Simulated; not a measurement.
# Simulated STM of Fe(100)-c(2x2)-Pb surface alloy, part 2 of 3

What would an STM show on Fe(100)-c(2x2)-Pb surface alloy at several biases?

Plane-wave DFT, PBE, built-in PAW (the session's first sound run).

So far, work function, upper face (eV): step 2 (relaxing the slab) 4.01.

## Step 3: Band densities for the images

This step: plane-wave DFT, PBE, built-in PAW; Tersoff-Hamann images.

In the Tersoff-Hamann model the current follows the density of the states between the Fermi level and the bias, at the tip's place. That density is a faint tail, so the mesh is dense, empty bands are added and converged tightly, and narrow windows give the spectrum.

Contents of input.yaml:

```yaml
crystal:
  lattice:
    - [4.058792924, 0.0, 0.0]
    - [0.0, 4.058792924, 0.0]
    - [0.0, 0.0, 23.264]
  atoms:
    - { symbol: Fe, position: [0.0, 0.0, 0.3653713893], spin: 2.5 }
    - { symbol: Fe, position: [0.5, 0.5, 0.3653713893], spin: 2.5 }
    - { symbol: Fe, position: [0.0, 0.5, 0.4270546768], spin: 2.5 }
    - { symbol: Fe, position: [0.5, 0.0, 0.4270546768], spin: 2.5 }
    - { symbol: Fe, position: [0.0, 0.0, 0.4886710401], spin: 2.5 }
    - { symbol: Fe, position: [0.5, 0.5, 0.4883688892], spin: 2.5 }
    - { symbol: Fe, position: [0.0, 0.5, 0.549131315], spin: 2.5 }
    - { symbol: Fe, position: [0.5, 0.0, 0.549131315], spin: 2.5 }
    - { symbol: Fe, position: [0.0, 0.0, 0.6066823192], spin: 2.5 }
    - { symbol: Pb, position: [0.5, 0.5, 0.6374233571] }
magnetization:
  spin_polarized: true
kpoints:
  mp_grid: { grid: [16, 16, 1] }
hamiltonian:
  xc: pbe
scf:
  occupations: { method: fermi_dirac, width: 0.05 }
  convergence: { dr2_threshold: 1.0e-09 }
  n_extra_bands: 22
efield:
  axis: 3
  dipole_correction: true
  ramp_position: 0.97
  ramp_width: 0.06
output:
  band_densities:
    - { e_range: [-0.05, 0] }
    - { e_range: [-0.4, 0] }
    - { e_range: [-1.2, 0] }
    - { e_range: [0, 0.05] }
    - { e_range: [0, 0.4] }
    - { e_range: [0, 1.2] }
    - { e_range: [-2.0, -1.8] }
    - { e_range: [-1.8, -1.6] }
    - { e_range: [-1.6, -1.4] }
    - { e_range: [-1.4, -1.2] }
    - { e_range: [-1.2, -1.0] }
    - { e_range: [-1.0, -0.8] }
    - { e_range: [-0.8, -0.6] }
    - { e_range: [-0.6, -0.4] }
    - { e_range: [-0.4, -0.2] }
    - { e_range: [-0.2, 0.0] }
    - { e_range: [0.0, 0.2] }
    - { e_range: [0.2, 0.4] }
    - { e_range: [0.4, 0.6] }
    - { e_range: [0.6, 0.8] }
    - { e_range: [0.8, 1.0] }
    - { e_range: [1.0, 1.2] }
    - { e_range: [1.2, 1.4] }
    - { e_range: [1.4, 1.6] }
    - { e_range: [1.6, 1.8] }
    - { e_range: [1.8, 2.0] }
  band_residual_tolerance: 0.0001
  dos: { projected: true, e_range: [-5, 4] }
  write_potential: true
  write_density: true
  volumetric_format: npy
```

Run with:

```bash
$ dft run input.yaml --threads 4 --pin off --max-ram 6144MiB --backend cpu --events-out ev --progress --plain --runs-dir out
```

Numbers of over 12 decimals in the logs are rounded to 6 here.

Log:

```text
Warning: the band count 101 (scf.n_extra_bands) hosts the net moment |M| = 22.5000 μB (N_el = 158) but caps the reachable moment at 2·n_bands − N_el = 44.0000 μB, below the 109 bands that the automatic rule leaves for it — a moment growing past the seed, or the majority channel's smearing tail, pins there with fewer empty majority states than that count leaves; raise or omit scf.n_extra_bands unless the cap is intended
[...]
Crystal: 10 atoms, lattice volume = 383.246 Å³
Basis set: ecut = 420 eV, 7517 PW (Γ)
Bands: 101, of which v1, the nominal top of the filled ones, is band 79 counted from 1 (78 counted from 0)
Symmetry: 8 space group operations
k-points: 45 of 256
[...]
Starting moments: Σ|m| = 22.5 μB on 9 of 10 sites
[...]
SCF iter   1: F=—  HF=-52224.959232 eV  |F-HF|=—  |Δ(HF+E_count)|=         —  Δρ=4.72e-2 (↑2.68e-2 ↓4.72e-2)  dr2=3.14e1  dr2_m=4.02e0  M=23.136 μB ∫|m|=23.521 μB  β_m=1.00  ethr=3.10e-3  p=-0.000 e·Å  D=-3.21e-6 V/Å  ΔV_dip=0.00 eV  dr2_dipole=2.66e-1  V_vac-E_F(+/−)=7.08/7.08 eV  ⟨swp⟩=9.4  Hψ=46730  notcnv=0  defer=53
[...]
SCF iter  17: F=-52226.829004 eV  HF=-52226.829004 eV  |F-HF|=2.18e-11  |Δ(HF+E_count)|=  4.51e-10  Δρ=1.82e-7 (↑1.13e-7 ↓1.82e-7)  dr2=2.72e-10  dr2_m=1.82e-11  M=23.149 μB ∫|m|=24.437 μB  ethr=1.00e-12  p=-0.010 e·Å  D=-4.82e-3 V/Å  ΔV_dip=0.11 eV  dr2_dipole=1.50e-16  V_vac-E_F(+/−)=4.00/3.89 eV  ⟨swp⟩=13.5  Hψ=39647  notcnv=0
SCF 1 converged in 17 iterations: F = -52226.829004 eV  dr2 = 2.72e-10
[...]
NSCF: frozen V_eff on 45 k-points
efield: sawtooth ramp at fractional position 0.9700 (kept from the solve that this one continues, or follows in the run), width 0.0600; the density the first Hamiltonian is built on has a dipole p = -0.010 e·Å; the dipole correction subtracts the counter field D = -4.82e-3 V/Å, which shifts the + side's vacuum level by +0.11 eV against the − side's; the planar-averaged density in the ramp window peaks in size at 8.6e-6 e/Å³
SCF converged after 17 iterations
Magnetization: 23.1489 μB (90.5745 up, 67.4255 down)
Absolute magnetization: 24.4431 μB (∫|ρ↑−ρ↓|, with the PAW one-centre terms)
[...]
Per-site moments (μB) at R_I (Å): [(2.999427, 1.025266), (2.979349, 1.025266), (2.458536, 1.023225), (2.458536, 1.023225), (2.460829, 1.018535), (2.495848, 1.020189), (2.337759, 1.002894), (2.337759, 1.002894), (2.581315, 1.002894), (-0.058003, 1.191081)]
Free energy (F): -52226.829004 eV
[...]
Internal energy: -52226.752503 eV  (E = F + TS)
E sigma→0 (E₀):  -52226.790753 eV
Entropy (-TS):   -0.076501 eV (-7.650 meV/atom)
Fermi energy:    3.335006 eV
Dipole field:    D = -0.004817 V/Å  (p = -0.010202 e·Å, saw-weighted, corrected)
Work function:   Φ+ = 4.0047 eV   Φ− = 3.8926 eV
[...]
--- Band table (eV; the first three rows and the last of 90) ---
  k-point 0 ↑: bands = [... 75 lower, 1.9923, 2.1430, 2.1706, 2.1709, 2.1709, 2.2645, 2.2776, 2.3304, ... 18 higher]
  k-point 1 ↑: bands = [... 75 lower, 1.9755, 2.0669, 2.1601, 2.1754, 2.1849, 2.2579, 2.2819, 2.3049, ... 18 higher]
  k-point 2 ↑: bands = [... 75 lower, 1.8929, 1.9430, 2.1350, 2.1600, 2.1932, 2.2299, 2.2498, 2.2902, ... 18 higher]
  k-point 44 ↓: bands = [... 75 lower, 4.3412, 4.3728, 4.6498, 4.6498, 4.7103, 4.7442, 4.7850, 4.8637, ... 18 higher]
--- Band densities, each state counted as filled ---
  window                                       electrons  max residual (eV)  cut levels
  e_range: [-0.05, 0]                0.269531 + 0.273438             3.8e-6           0
  e_range: [-0.4, 0]                 1.773438 + 1.937500             3.8e-6           0
  e_range: [-1.2, 0]                10.656250 + 9.777344             4.4e-6           0
  e_range: [0, 0.05]                 0.210938 + 0.363281             4.3e-6           0
  e_range: [0, 0.4]                  0.835938 + 3.023438             4.3e-6           0
  e_range: [0, 1.2]                  2.386719 + 9.250000             4.4e-6           0
  e_range: [-2, -1.8]                1.527344 + 1.070312             2.9e-6           0
  e_range: [-1.8, -1.6]              2.195312 + 1.292969             2.9e-6           0
  e_range: [-1.6, -1.4]              2.714844 + 1.792969             2.9e-6           0
  e_range: [-1.4, -1.2]              3.687500 + 2.328125             2.7e-6           0
  e_range: [-1.2, -1]                3.921875 + 2.187500             2.8e-6           0
  e_range: [-1, -0.8]                2.019531 + 2.097656             2.9e-6           0
  e_range: [-0.8, -0.6]              1.183594 + 1.917969             2.6e-6           0
  e_range: [-0.6, -0.4]              1.757812 + 1.636719             2.8e-6           0
  e_range: [-0.4, -0.2]              1.066406 + 1.066406             3.1e-6           0
  e_range: [-0.2, 0]                 0.707031 + 0.871094             3.8e-6           0
  e_range: [0, 0.2]                  0.492188 + 1.375000             4.3e-6           0
  e_range: [0.2, 0.4]                0.343750 + 1.648438             4.2e-6           0
  e_range: [0.4, 0.6]                0.484375 + 1.343750             4.1e-6           0
  e_range: [0.6, 0.8]                0.289062 + 0.988281             4.1e-6           0
  e_range: [0.8, 1]                  0.359375 + 1.542969             4.4e-6           0
  e_range: [1, 1.2]                  0.417969 + 2.351562             4.1e-6           0
  e_range: [1.2, 1.4]                0.406250 + 3.070312             4.1e-6           0
  e_range: [1.4, 1.6]                0.281250 + 3.128906             4.0e-6           0
  e_range: [1.6, 1.8]                0.437500 + 2.113281             3.6e-6           0
  e_range: [1.8, 2]                  0.320312 + 3.343750             4.5e-6           0
```

The job ended after 1.7 min (4 threads of AMD EPYC 9R45 (Zen 5), shared host; peak memory 3.7 GiB; 6.6 min of CPU time).

The column dr2 measures how far the density is from self-consistency, as an energy; F and HF (Harris–Foulkes) agree once it is small.

This step gave:

```yaml
energy_at_zero_smearing: -52226.7908 eV
total_moment: 23.15 μB
work_function_upper_face: 4.005 eV
work_function_lower_face: 3.893 eV
dipole_along_the_normal: -0.01020 e·Å
decay_constant_at_minus_0p05_v: 1.050 Å⁻¹
decay_constant_at_minus_0p4_v: 1.085 Å⁻¹
decay_constant_at_minus_1p2_v: 1.127 Å⁻¹
decay_constant_at_plus_0p05_v: 1.114 Å⁻¹
decay_constant_at_plus_0p4_v: 1.070 Å⁻¹
decay_constant_at_plus_1p2_v: 1.015 Å⁻¹
step_between_the_vacuum_levels: 0.1121 eV
```

Tip height over the top atom over a1 and a2. Constant current at the density 1.405e-05 e/Å^3, sample bias +0.05 V.

Ten even steps from '0' (2.78 Å) to '9' (3.28 Å), each cell a mean:
```
000000000000000000000000000000
000000001111111111111110000000
000000111222223332222211100000
000011122334444444443322111000
000012233445555555554433221000
000112344556667776665544321100
000123445667778887776654432100
001123456677888888877665432110
001223456788899999888765432210
001234566788999999988766543210
001234567789999999998776543210
001234567788999999988776543210
001234556788999999988765543210
001123456778889998887765432110
001123445667788888776654432110
000122344566677777666544322100
000112234455566666555443221100
000011223334444444443332211000
000001112223333333332221110000
000000011111122222111111000000
000000000000011111000000000000
000000000000000000000000000000
```
Columns: a1 from 0 to 0.967; rows upwards: a2 from 0 to 0.967.

Tip height over the top atom over a1 and a2. Constant current at the density 4.963e-07 e/Å^3, sample bias +0.05 V.

Ten even steps from '0' (4.40 Å) to '9' (4.64 Å), each cell a mean:
```
000000011112222222221111000000
000000111222222322222211100000
000001112233333333333221110000
000111223334444444443332211100
011112233445555555554433221111
111122344556667776665544322111
111223445667778887776654432211
112233456677888888877665433221
222334556778899999887765543322
222334566788999999988766543322
222334567788999999988776543322
222334567788999999988776543322
222334566788999999988766543322
122234456678889998887665443222
112223455667788888776655432221
111223345566677777666554332211
111122334455566666555443322111
000111223344455555444332211100
000011122233344444333222111000
000000111222233333222211100000
000000011112222222221111000000
000000011111222222211111000000
```
Columns: a1 from 0 to 0.967; rows upwards: a2 from 0 to 0.967.

Tip height over the top atom over a1 and a2. Constant current at the density 5.315e-04 e/Å^3, sample bias +1.2 V.

Ten even steps from '0' (2.90 Å) to '9' (3.19 Å), each cell a mean:
```
000000000000000000000000000000
000000000000111111100000000000
000000011111222222211111000000
000001112223333333332221110000
000011223334445554443332211000
000012233455566666555433221000
000112344566777777766544321100
000112345667788888776654321100
000123455678899999887655432100
000123456778999999987765432100
000123456788999999988765432100
000123456788999999988765432100
000123456678899999887665432100
000122345677888888877654322100
000112344566777777766544321100
000012234455666666655443221000
000011223344555555544332211000
000001122233333433333222110000
000000111122222222222111100000
000000000011111111111000000000
000000000000000000000000000000
000000000000000000000000000000
```
Columns: a1 from 0 to 0.967; rows upwards: a2 from 0 to 0.967.

Tip height over the top atom over a1 and a2. Constant current at the density 5.257e-04 e/Å^3, sample bias +1.2 V, tip polarisation 0.4 along the up spin.

Values in Å, 12 rows by 16 columns, each cell a mean:
```
2.87 2.88 2.88 2.89 2.90 2.91 2.92 2.92 2.92 2.92 2.91 2.91 2.90 2.89 2.88 2.88
2.88 2.89 2.90 2.92 2.94 2.95 2.97 2.98 2.98 2.97 2.96 2.95 2.93 2.91 2.89 2.88
2.89 2.90 2.92 2.96 2.99 3.02 3.04 3.06 3.06 3.05 3.03 3.01 2.97 2.94 2.91 2.89
2.90 2.91 2.95 2.99 3.04 3.08 3.10 3.12 3.13 3.12 3.09 3.06 3.02 2.97 2.93 2.90
2.90 2.92 2.97 3.02 3.07 3.12 3.15 3.17 3.18 3.17 3.14 3.10 3.05 3.00 2.95 2.91
2.90 2.93 2.98 3.04 3.09 3.14 3.17 3.19 3.20 3.19 3.16 3.12 3.07 3.01 2.95 2.91
2.90 2.93 2.98 3.03 3.09 3.13 3.17 3.19 3.19 3.18 3.15 3.11 3.06 3.01 2.95 2.91
2.90 2.92 2.96 3.01 3.06 3.11 3.14 3.16 3.16 3.15 3.12 3.09 3.04 2.99 2.94 2.91
2.89 2.91 2.94 2.98 3.02 3.05 3.08 3.10 3.10 3.09 3.07 3.04 3.00 2.96 2.92 2.90
2.89 2.90 2.91 2.94 2.97 2.99 3.01 3.03 3.03 3.02 3.00 2.98 2.96 2.93 2.90 2.89
2.88 2.88 2.89 2.91 2.92 2.93 2.94 2.95 2.95 2.95 2.94 2.93 2.91 2.90 2.89 2.88
2.87 2.88 2.88 2.89 2.89 2.90 2.90 2.91 2.91 2.91 2.90 2.90 2.89 2.88 2.88 2.87
```
Columns: a1 from 0 to 0.967; rows upwards: a2 from 0 to 0.967.

Density over a1 and a2. Constant height 4.5 Å over the top atom, sample bias -1.2 V.

Ten even steps from '0' (0.87 × 1e-5 e/Å³) to '9' (1.59 × 1e-5 e/Å³), each cell a mean:
```
000000111122223332222111100000
000000111222333333322211100000
000011112233333333333221111000
000111223334444444443332211100
111112233444555555544433221111
111222334455666666655443322211
122223345566777777766554332222
222233455667788888776655433222
222334456678899999887665443322
223334556778999999987765543332
223344556788999999988765544332
223334556788999999988765543332
222334456778899999887765443322
222333455677888888877655433322
222233445566777777766554433222
111223344556666766665544332211
111122233445555655554433222111
001111223334444544443332211110
000011122233344444333222111000
000001112222333333322221110000
000000111222223332222211100000
000000011122222222222111000000
```
Columns: a1 from 0 to 0.967; rows upwards: a2 from 0 to 0.967.

Table of local density of states 4 A over the top atom by energy, zero at the Fermi level; values in e/(Å³ eV):

```tsv
energy (eV)	mean over the cell	over Pb (atom 10)	over Fe (atom 9)
-1.90	7.0e-6	1.2e-5	3.2e-6
-1.70	1.1e-5	1.5e-5	9.3e-6
-1.50	7.4e-6	1.2e-5	4.8e-6
-1.30	1.5e-5	2.8e-5	8.2e-6
-1.10	1.4e-5	2.9e-5	6.8e-6
-0.90	4.0e-5	5.8e-5	3.0e-5
-0.70	2.0e-5	3.1e-5	1.4e-5
-0.50	4.1e-5	7.1e-5	2.3e-5
-0.30	2.1e-5	3.3e-5	1.4e-5
-0.10	4.2e-5	5.3e-5	3.6e-5
-0.03	7.9e-5	9.1e-5	7.4e-5
0.03	3.0e-5	4.7e-5	2.3e-5
0.10	3.0e-5	4.8e-5	2.0e-5
0.30	3.6e-5	4.6e-5	3.1e-5
0.50	8.9e-5	9.8e-5	8.8e-5
0.70	5.0e-5	6.0e-5	4.8e-5
0.90	5.8e-5	7.8e-5	4.8e-5
1.10	9.4e-5	1.2e-4	8.2e-5
1.30	1.4e-4	1.6e-4	1.3e-4
1.50	1.6e-4	2.1e-4	1.4e-4
1.70	2.0e-4	2.9e-4	1.4e-4
1.90	1.7e-4	2.0e-4	1.4e-4
```

Spin polarisation of the vacuum states at 4 A against energy, zero at the Fermi level:

```tsv
energy (eV)	mean over the cell	over Pb (atom 10)	over Fe (atom 9)
-1.90	-0.306	-0.247	0.0150
-1.70	0.173	-0.260	0.797
-1.50	-0.180	-0.310	0.225
-1.30	0.277	0.0486	0.611
-1.10	-0.203	-0.338	0.170
-0.90	-0.769	-0.738	-0.793
-0.70	-0.757	-0.730	-0.747
-0.50	0.558	0.506	0.599
-0.30	0.0535	-0.0939	0.283
-0.10	0.191	0.249	0.167
-0.03	0.0872	0.147	0.0719
0.03	0.354	0.404	0.295
0.10	0.318	0.299	0.299
0.30	-0.269	-0.385	-0.111
0.50	-0.0348	0.229	-0.253
0.70	-0.490	-0.532	-0.432
0.90	-0.279	-0.326	-0.242
1.10	0.325	0.378	0.187
1.30	0.432	0.403	0.393
1.50	0.225	0.233	0.154
1.70	0.885	0.849	0.898
1.90	-0.208	-0.356	-0.0120
```

States from 0 to 0.4 eV. Table of planar mean of the window's density by height over the top atom:

```tsv
height over the top atom (Å)	planar mean of the window's density (e/Å³)
1.50	0.00214
1.75	0.00136
2.00	8.4e-4
2.25	5.1e-4
2.50	3.1e-4
2.75	1.8e-4
3.00	1.1e-4
3.25	6.5e-5
3.50	3.8e-5
3.75	2.2e-5
4.00	1.3e-5
4.25	7.7e-6
4.50	4.5e-6
4.75	2.6e-6
5.00	1.5e-6
5.25	8.8e-7
5.50	5.1e-7
5.75	3.0e-7
6.00	1.7e-7
6.25	9.9e-8
6.50	5.7e-8
6.75	3.3e-8
```

Projected DOS per atom over height of the atomic layer and energy from the Fermi level. Layers: Fe2 Fe2 Fe2 Fe2 Fe Pb from below.

Values in states/eV, 22 rows by 6 columns, each cell a mean:
```
0.16 0.21 0.20 0.22 0.23 0.40
0.21 0.25 0.22 0.25 0.23 0.48
0.28 0.38 0.34 0.35 0.28 0.61
0.24 0.56 0.52 0.48 0.37 0.57
0.64 1.59 1.53 1.39 0.50 0.65
1.13 1.79 1.93 1.44 1.20 0.52
2.03 1.54 1.32 1.65 2.22 0.56
1.20 0.79 0.61 0.95 1.35 0.58
1.39 0.43 0.67 0.52 1.25 0.69
2.01 0.62 0.68 0.72 0.62 0.62
0.85 1.28 1.42 1.30 0.82 0.49
1.12 1.80 1.67 2.12 2.02 0.68
1.88 3.67 3.49 3.43 2.85 0.74
2.05 2.70 2.05 2.43 2.31 0.67
1.78 1.12 1.20 1.01 1.64 0.78
2.19 1.34 1.47 1.47 1.47 0.60
2.82 1.18 1.41 1.60 2.65 0.56
1.75 1.37 1.84 1.55 1.83 0.58
1.53 1.18 0.94 1.10 1.05 0.58
1.07 0.97 0.90 0.69 0.46 0.29
0.66 0.92 1.00 0.74 0.43 0.33
0.31 0.46 0.46 0.37 0.24 0.29
```
Columns: height of the atomic layer (Å) from 8.5 to 14.8 (not evenly spaced); rows upwards: energy from the Fermi level (eV) from -4.97 to 3.92.

Site moment by atom:

```tsv
atom	site moment (μB)
Fe1	3.00
Fe2	2.98
Fe3	2.46
Fe4	2.46
Fe5	2.46
Fe6	2.50
Fe7	2.34
Fe8	2.34
Fe9	2.58
Pb10	-0.06
```

Spin density in the ca plane at fractional y = 0.500, with atoms of Fe and Pb within 0.2 Å of it.

Values in e/Å³, 6 rows by 16 columns, each cell a mean:
```
0.0 0.0 0.0 1.3 0.2 0.1 1.3 0.1 0.0 0.0 0.0 0.0 0.0 0.0 0.0 0.0
0.0 0.1 0.1 0.0 0.1 0.1 0.0 0.0 0.0 0.0 0.0 0.0 0.0 0.0 0.0 0.0
0.0 0.8 2.5 0.0 1.1 1.6 0.0 0.0 0.0 0.0 0.0 0.0 0.0 0.0 0.0 0.0
0.0 0.5 1.5 0.0 0.7 1.0 0.0 0.0 0.0 0.0 0.0 0.0 0.0 0.0 0.0 0.0
0.0 0.0 0.0 0.1 0.0 0.0 0.1 0.0 0.0 0.0 0.0 0.0 0.0 0.0 0.0 0.0
0.0 0.0 0.1 2.3 0.3 0.2 2.3 0.2 0.0 0.0 0.0 0.0 0.0 0.0 0.0 0.0
```
Columns run along c (16.0 Å, from fractional 0.28 to 0.97 of the cell), rows up along a (4.1 Å). Atoms in or near the plane, at fractional coordinates: Fe at (0.37, 0.50), Fe at (0.43, 0.00), Fe at (0.49, 0.50), Fe at (0.55, 0.00), Pb at (0.64, 0.50).

Band density in the ca plane at fractional y = 0.500, with atoms of Fe and Pb within 0.2 Å of it.

Ten steps, logarithmic in the rise over the least value, from '0' (0.00 × 1e-2 Å⁻³) to '9' (8.65 × 1e-2 Å⁻³), each cell a mean:
```
00111012688621126884111111100000000000000000
00111112455421113542222221100000000000000000
01122233322211212222222222110000000000000000
01234564211124421111211222210000000000000000
01236896310147631111112322211000000000000000
01236997310147741011112321211000000000000000
01235775310136531111112222211000000000000000
01123443211112221111222222210000000000000000
01111123333321112332222222110000000000000000
00111112577521124763111111100000000000000000
00110001699611127994111111100000000000000000
```
Columns run along c (16.0 Å, from fractional 0.28 to 0.97 of the cell), rows up along a (4.1 Å). Atoms in or near the plane, at fractional coordinates: Fe at (0.37, 0.50), Fe at (0.43, 0.00), Fe at (0.49, 0.50), Fe at (0.55, 0.00), Pb at (0.64, 0.50).

Band density in the ca plane at fractional y = 0.500, with atoms of Fe and Pb within 0.2 Å of it.

Values in Å⁻³, 6 rows by 16 columns, each cell a mean:
```
0.00 0.01 0.01 0.20 0.03 0.02 0.23 0.01 0.00 0.00 0.00 0.00 0.00 0.00 0.00 0.00
0.00 0.02 0.03 0.02 0.02 0.03 0.02 0.01 0.01 0.01 0.00 0.00 0.00 0.00 0.00 0.00
0.00 0.07 0.25 0.01 0.16 0.23 0.00 0.00 0.01 0.01 0.00 0.00 0.00 0.00 0.00 0.00
0.00 0.05 0.17 0.01 0.11 0.16 0.01 0.00 0.01 0.01 0.00 0.00 0.00 0.00 0.00 0.00
0.00 0.01 0.02 0.03 0.02 0.02 0.04 0.01 0.01 0.01 0.00 0.00 0.00 0.00 0.00 0.00
0.00 0.01 0.01 0.30 0.04 0.02 0.34 0.02 0.00 0.00 0.00 0.00 0.00 0.00 0.00 0.00
```
Columns run along c (16.0 Å, from fractional 0.28 to 0.97 of the cell), rows up along a (4.1 Å). Atoms in or near the plane, at fractional coordinates: Fe at (0.37, 0.50), Fe at (0.43, 0.00), Fe at (0.49, 0.50), Fe at (0.55, 0.00), Pb at (0.64, 0.50).

By hand: a state at energy E under a flat barrier decays with κ = 0.512 √(barrier in eV) Å⁻¹. For the window at +0.05 V the mean barrier is 4.00 − (+0.03) = 3.98 eV, so κ = 1.02 Å⁻¹ for states at the zone centre; the fit gives 1.11 Å⁻¹. It is larger, as for states with momentum along the surface, which decay faster.

Over the biases and setpoints the corrugation runs from 0.057 to 0.63 Å.

[end of part 2 of 3]

[Logs are printed without paths, hosts, clocks, repeated set-up lines and the standing remarks that a program may print on its own settings, such as how far it seeks lower states.]

[Hosts, paths, dates, database ids (printed as entryN), source tags and the programs' standing remarks are cut or masked in the printed files.]
